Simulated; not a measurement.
# Photoemission of amorphous ZrO2, part 3 of 3

Wanted: XPS lines and valence band of amorphous ZrO2, from a random start taken through short hot and cool dynamics.

DFT, LDA, plane-wave PAW, scalar-relativistic; PAW set soft_1.

So far. Step 5 (Dynamics at 300 K): Beyond half the shortest lattice vector, 3.9 Å, g(r) counts periodic images.

## (7) Valence states (continued)

Electrostatic potential energy in the ab plane at fractional z = 0.038, with atoms of Zr and O within 0.2 Å of it. With pseudopotentials it is smooth inside the atoms' cores, unlike the true potential.

Values in eV, 12 rows by 16 columns, each cell a mean:
```
 15  16  16  16  16  16  16  13   6 -23 -42 -42 -26   2   1   8
 11  15  16  16  16  16  11 -13 -16  -3 -14 -15  -1 -11 -33 -23
 12  14  15  15  16  15   6 -26 -27   3  11  10  11   4 -13  -5
 12  14  15  15  15  15  14   9   8  14  14  14  13  13  12  12
-14   5  15  15  15  14  14  15  15  15  14  12  11  11  11  -5
-30  -5  13  14  14  15  15  15  15  13   9   1  -5   0   5 -20
  3   8   9  10  12  14  15  16  15  11  -1 -31 -40 -32  -2   6
  9   4   0   5  11  14  15  15  15  11  -3 -34 -42 -35  -3  10
  4   5   2   3 -10  -6  12  15  15  13   8  -2 -10  -4 -13 -15
  0  12  11   1 -27 -25   6  15  15  13  11  10  10   6 -25 -29
 15  16  15  14   6   7  14  14  12   6  -2  -2   6  11   8   7
 16  16  16  16  16  16  15  13   7 -17 -38 -39 -19   6  14  16
```
Columns run along a (7.8 Å; values clipped at the 3rd and 97th percentile), rows up along b (7.8 Å). Atoms in or near the plane, at fractional coordinates: Zr at (0.68, 0.97), O at (0.91, 0.85), O at (0.30, 0.21), O at (0.01, 0.55), O at (0.93, 0.22), O at (0.49, 0.80).

Recipe: projected DOS times atomic cross section and asymmetry factor (linear light, 30° from the polarisation), occupied states only, Fermi edge at 77 K, a Lorentzian width of 0.1 eV growing by 0 eV per eV of binding energy, and a resolution of 0.3 eV. Curves are cut 10 eV under the photon energy, above any shell that the free atom's threshold puts out of reach, or at the lower edge of the window: 11.2 eV at 21.2 eV, 28.3 eV at 60 eV, 28.3 eV at 1486.7 eV and 28.3 eV at 5414.7 eV. Matrix elements of the solid and inelastic losses aren't modelled, nor non-dipole terms, which matter above 3 keV.

How the area divides among the shells (%):

```
shell  21.2 eV  60 eV  1486.7 eV  5414.7 eV
 O 2s      0.0   14.1       19.3       14.2
 O 2p     74.7   74.7        2.2        0.4
Zr 4p      0.0    9.3       72.0       82.3
Zr 4d     25.2    1.8        5.8        1.7
```

Cross sections used, in Mb an electron:

```
shell  21.2 eV  60 eV  1486.7 eV  5414.7 eV
 O 2s        -   0.41     9.4e-4     2.4e-5
 O 2p      2.7   0.89     6.3e-5     4.6e-7
Zr 4p        -   0.21     0.0024     1.1e-4
Zr 4d      5.5  0.081     5.6e-4     6.9e-6
```

The largest force component on a free atom is 0.020 eV/Å, so the atoms are at rest for these settings too.

## (8) Z+1 stand-in on atom 1

System of this step: Zr11NbO24. The cell holds 36 atoms: 1 Nb, 11 Zr and 24 O. Its edges and angles: a = 7.787 Å, b = 7.787 Å, c = 7.787 Å, α = 90.0°, β = 90.0°, γ = 90.0°.

An atom with a screened core hole acts much like the next element, so total energies with that element on different sites give core-level shifts.

File input.yaml:

```yaml
crystal:
  lattice:
    - [7.7870889383, 0.0, 0.0]
    - [0.0, 7.7870889383, 0.0]
    - [0.0, 0.0, 7.7870889383]
  atoms:
    - { symbol: Nb, position: [0.4598886958, 0.6994064219, 0.7857810337] }
    - { symbol: Zr, position: [0.2026741168, -0.0436159957, 0.5532578766] }
    - { symbol: Zr, position: [0.1367779431, 1.32518364, 0.9027810682] }
    - { symbol: Zr, position: [0.677271615, 0.97381928, 0.0375486752] }
    - { symbol: Zr, position: [0.3882103283, 0.2461081607, 0.282941612] }
    - { symbol: Zr, position: [0.0257694568, 0.3309516153, 0.4913133488] }
    - { symbol: Zr, position: [0.5784498018, 0.3307104386, 0.6979084222] }
    - { symbol: Zr, position: [0.9356183234, 0.7111561407, 0.8027339003] }
[... 24 atom lines left out ...]
    - { symbol: O, position: [0.4883910331, 0.8035634992, 0.0222611057] }
    - { symbol: O, position: [0.4474922219, 0.8434141151, 0.5447491564] }
    - { symbol: O, position: [0.1959421564, 0.7904113321, 0.764435595] }
    - { symbol: O, position: [0.7006544429, 0.796888636, 0.3019954327] }
kpoints:
  mp_grid: { grid: [2, 2, 2] }
scf:
  occupations: { method: fermi_dirac, width: 0.03 }
  n_extra_bands: 28
hamiltonian:
  xc: lda
  pseudopotentials: { kind: paw, paw: { folder: soft_1 }, xc_functional: pbe }
output:
  forces: true
  stress: true
```

The run is started by

```bash
> dft run input.yaml --threads 8 --pin off --max-ram 23552MiB --backend cpu --events-out ev --progress --plain --runs-dir out
```

Run time: 9.2 s. Hardware: 8 threads of Intel Xeon 6975P-C (Granite Rapids), shared host; peak memory 2.9 GiB.

This run has no spin polarisation although its electron count is odd.

Numbers from this step:

- free energy: -62678.1831 eV
- energy at zero smearing: -62678.1623 eV
- smearing term TS: 0.04159 eV
- Fermi energy: 11.46 eV
- pressure: -8.344 GPa

The largest force, 1.38 eV/Å, shows that the atoms would still move at this level, mesh and basis.

## (9) Z+1 stand-in on atom 2

System of this step: Zr11NbO24. The cell holds 36 atoms: 11 Zr, 1 Nb and 24 O. Its edges and angles: a = 7.787 Å, b = 7.787 Å, c = 7.787 Å, α = 90.0°, β = 90.0°, γ = 90.0°.

The same swap on atom 2.

Changes to input.yaml since step 8:

```diff
@@ -6,4 +6,4 @@
   atoms:
-    - { symbol: Nb, position: [0.4598886958, 0.6994064219, 0.7857810337] }
-    - { symbol: Zr, position: [0.2026741168, -0.0436159957, 0.5532578766] }
+    - { symbol: Zr, position: [0.4598886958, 0.6994064219, 0.7857810337] }
+    - { symbol: Nb, position: [0.2026741168, -0.0436159957, 0.5532578766] }
     - { symbol: Zr, position: [0.1367779431, 1.32518364, 0.9027810682] }
```

Elapsed: 9.5 s, on 8 threads; peak memory 2.9 GiB.

This step gave:

| Quantity | Value |
| --- | --- |
| free energy | -62678.4602 eV |
| energy at zero smearing | -62678.4442 eV |
| smearing term TS | 0.03202 eV |
| Fermi energy | 11.35 eV |
| pressure | -8.520 GPa |

The run ends at a pressure of -8.52 GPa, with forces up to 1.2 eV/Å.

## (10) Z+1 stand-in on atom 3

System of this step: Zr11NbO24. The cell holds 36 atoms: 11 Zr, 1 Nb and 24 O. Its edges and angles: a = 7.787 Å, b = 7.787 Å, c = 7.787 Å, α = 90.0°, β = 90.0°, γ = 90.0°.

The same swap on atom 3.

Changes to input.yaml since step 9:

```diff
@@ -7,4 +7,4 @@
     - { symbol: Zr, position: [0.4598886958, 0.6994064219, 0.7857810337] }
-    - { symbol: Nb, position: [0.2026741168, -0.0436159957, 0.5532578766] }
-    - { symbol: Zr, position: [0.1367779431, 1.32518364, 0.9027810682] }
+    - { symbol: Zr, position: [0.2026741168, -0.0436159957, 0.5532578766] }
+    - { symbol: Nb, position: [0.1367779431, 1.32518364, 0.9027810682] }
     - { symbol: Zr, position: [0.677271615, 0.97381928, 0.0375486752] }
```

Wall time 10 s (8 threads); peak memory 2.9 GiB; 72 s of CPU time.

This step gave:

```
free energy             : -62678.4426 eV
energy at zero smearing : -62678.4235 eV
smearing term TS        : 0.03817 eV
Fermi energy            : 11.74 eV
pressure                : -8.541 GPa
```

The run ends at a pressure of -8.54 GPa, with forces up to 2.4 eV/Å.

## (11) Z+1 stand-in on atom 13

System of this step: Zr12O23F. The cell holds 36 atoms: 12 Zr, 1 F and 23 O. Cell: a = 7.787 Å, b = 7.787 Å, c = 7.787 Å, α = 90.0°, β = 90.0°, γ = 90.0°.

The same swap on atom 13.

Changes to input.yaml since step 10:

```diff
@@ -8,3 +8,3 @@
     - { symbol: Zr, position: [0.2026741168, -0.0436159957, 0.5532578766] }
-    - { symbol: Nb, position: [0.1367779431, 1.32518364, 0.9027810682] }
+    - { symbol: Zr, position: [0.1367779431, 1.32518364, 0.9027810682] }
     - { symbol: Zr, position: [0.677271615, 0.97381928, 0.0375486752] }
@@ -18,3 +18,3 @@
     - { symbol: Zr, position: [-0.035150902, 0.7223471166, 0.2628093481] }
-    - { symbol: O, position: [-0.0941126888, 0.8482004972, 1.0382073879] }
+    - { symbol: F, position: [-0.0941126888, 0.8482004972, 1.0382073879] }
     - { symbol: O, position: [0.7035050972, 0.8692060213, 0.7614592931] }
```

The job ended after 13 s (8 threads; peak memory 2.9 GiB; 91 s of CPU time).

This step gave:

```yaml
free_energy: -62553.0482 eV
energy_at_zero_smearing: -62553.0250 eV
smearing_term_ts: 0.04637 eV
fermi_energy: 11.96 eV
pressure: -6.242 GPa
```

The run ends at a pressure of -6.24 GPa, with forces up to 2.8 eV/Å.

## (12) Z+1 stand-in on atom 14

System of this step: Zr12O23F. The cell holds 36 atoms: 12 Zr, 23 O and 1 F. Cell: a = 7.787 Å, b = 7.787 Å, c = 7.787 Å, α = 90.0°, β = 90.0°, γ = 90.0°.

The same swap on atom 14.

Changes to input.yaml since step 11:

```diff
@@ -18,4 +18,4 @@
     - { symbol: Zr, position: [-0.035150902, 0.7223471166, 0.2628093481] }
-    - { symbol: F, position: [-0.0941126888, 0.8482004972, 1.0382073879] }
-    - { symbol: O, position: [0.7035050972, 0.8692060213, 0.7614592931] }
+    - { symbol: O, position: [-0.0941126888, 0.8482004972, 1.0382073879] }
+    - { symbol: F, position: [0.7035050972, 0.8692060213, 0.7614592931] }
     - { symbol: O, position: [0.0172491945, 0.490788368, 0.6902510364] }
```

Elapsed: 10 s, on 8 threads; peak memory 2.9 GiB.

Numbers from this step:

| Property | Result |
| --- | --- |
| free energy | -62553.1675 eV |
| energy at zero smearing | -62553.1463 eV |
| smearing term TS | 0.04254 eV |
| pressure | -6.085 GPa |

The run ends at a pressure of -6.08 GPa, with forces up to 2.9 eV/Å.

## (13) Z+1 stand-in on atom 15

System of this step: Zr12O23F. The cell holds 36 atoms: 12 Zr, 23 O and 1 F. Cell: a = 7.787 Å, b = 7.787 Å, c = 7.787 Å, α = 90.0°, β = 90.0°, γ = 90.0°.

The same swap on atom 15.

Changes to input.yaml since step 12:

```diff
@@ -19,4 +19,4 @@
     - { symbol: O, position: [-0.0941126888, 0.8482004972, 1.0382073879] }
-    - { symbol: F, position: [0.7035050972, 0.8692060213, 0.7614592931] }
-    - { symbol: O, position: [0.0172491945, 0.490788368, 0.6902510364] }
+    - { symbol: O, position: [0.7035050972, 0.8692060213, 0.7614592931] }
+    - { symbol: F, position: [0.0172491945, 0.490788368, 0.6902510364] }
     - { symbol: O, position: [0.6270628267, 0.2071486939, 0.9200780467] }
```

Elapsed: 8.9 s, on 8 threads; peak memory 2.9 GiB; 64 s of CPU time.

This step gave:

* free energy: -62553.4085 eV
* energy at zero smearing: -62553.3873 eV
* smearing term TS: 0.04242 eV
* Fermi energy: 12.04 eV
* pressure: -6.230 GPa

The run ends at a pressure of -6.23 GPa, with forces up to 3.9 eV/Å.

## (14) Shifts from the Z+1 runs

An atom with a screened core hole acts like the next element, so the difference of two such total energies is the shift between the two sites; positive is more bound. Shifts count from the last listed atom of each element.

```
atom  region  replaced by  shell meant  free energy (eV)  shift (eV)
 Zr1       -           Nb           3d        -62678.183       +0.26
 Zr2       -           Nb           3d        -62678.460       -0.02
 Zr3       -           Nb           3d        -62678.443       +0.00
 O13       -            F           1s        -62553.048       +0.36
 O14       -            F           1s        -62553.168       +0.24
 O15       -            F           1s        -62553.408       +0.00
```

The stand-in's nearest image is 7.8 Å away. The method gives no absolute levels and the same shift for every shell of an atom.

## (15) Outcome

```json
{
  "strongest listed peak within 13 eV of the zero, at 1486.7 eV": "4.0 eV binding, mostly Zr 4d",
  "strongest listed peak within 13 eV of the zero, at 21.2 eV": "1.6 eV binding, mostly O 2p",
  "Zr 4d centre of the filled part": "-5.73 eV (2.2 states an atom)",
  "spread of the Zr level over the listed sites": "0.28 eV",
  "spread of the O level over the listed sites": "0.36 eV"
}
```

**Reading.** Over the listed sites the core levels spread as follows: Zr 0.28 eV and O 0.36 eV. Among the sites run, the most bound Zr 3d level is that of Zr1, bonded to 7 O; the least bound, 0.28 eV shallower, that of Zr2, bonded to 7 O. Among the sites run, the most bound O 1s level is that of O13, bonded to 3 Zr; the least bound, 0.36 eV shallower, that of O15, bonded to 3 Zr. At 21.2 eV the valence spectrum has its highest listed peaks within 10.8 eV at 1.6 eV (O 2p) and 3.4 eV (O 2p). At 1486.7 eV the valence spectrum has its highest listed peaks within 13 eV at 1.8 eV (mixed, Zr 4d leading) and 4.0 eV (Zr 4d), and the deeper Zr 4p line at 25.8 eV is higher still (without the spin–orbit splitting that a measurement shows). The shell named is the one with most of the intensity, cross sections included, not always the one with most states there. The spectra rest on a 2×2×2 mesh, so closely spaced maxima can be ripples of the mesh. The dynamics last under a picosecond in a cell of a few dozen atoms, so the model holds more coordination defects than a real glass, and only a few sites got holes.

[Logs are printed without paths, hosts, clocks, repeated set-up lines and the standing remarks that a program may print on its own settings, such as how far it seeks lower states.]

[Hosts, paths, dates, database ids (printed as entryN), source tags and the programs' standing remarks are cut or masked in the printed files.]

[Maps of the electrostatic potential energy from the program leave out the sawtooth potential of an applied field or a dipole correction, so their vacuum need not be flat; work functions include it.]
